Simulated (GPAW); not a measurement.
Records of electronic-structure calculations. Some values are withheld and marked by numbers in brackets.

## Screening of a field by In2Se2 monolayer

The cell holds 4 atoms: 2 Se and 2 In. Cell: a = 4.077 Å, b = 4.077 Å, c = 19.372 Å, α = 90.0°, β = 90.0°, γ = 120.0°. Vacuum lies along c.

| Property | Result |
| --- | --- |
| method | GPAW, PAW setups; slab in vacuum (and 2 further levels or steps) |
| program | GPAW 26.7.0 |
| settings of one run | mode pw, cutoff 400 eV, PBE, k mesh (9, 9), fermi-dirac smearing, smearing width 0.05 eV, nbands 160, dipole on, probe 4.8 Å, vac 7 Å |
| cost | 10 runs, 20 min in all on 1 thread of Arm Neoverse V1, shared host (the runs of this entry) |
| notes | The layer’s cell and atoms come from the relaxation; spin-orbit coupling and temperature are left out. |
| work function, both faces (Fermi level placed in the gap by the smearing) | 5.17 eV |
| ionisation energy from the upper face (highest filled level on the mesh) | 5.95 eV |
| electron affinity from the upper face (lowest empty Kohn-Sham level on the mesh) | 4.52 eV |
| dipole along the normal | 3.2e-4 e Å |
| induced dipole per field | [1] |
| out-of-plane polarisability per area, α/(ε0 A) | 7.26 Å |

Q: Give the missing entries.

[1] induced dipole per field (In2Se2 monolayer): 0.578 e Å per V/Å. The field induces 0.578 e Å per V/Å, a polarisable thickness α/(ε0 A) of 7.26 Å beside 5.37 Å between the outermost nuclei. A perfect conductor would give the distance between its two image planes; a dielectric of thickness t gives t(1 - 1/ε).

[Hosts, paths, dates, database ids (printed as entryN), source tags and the programs' standing remarks are cut or masked in the printed files.]
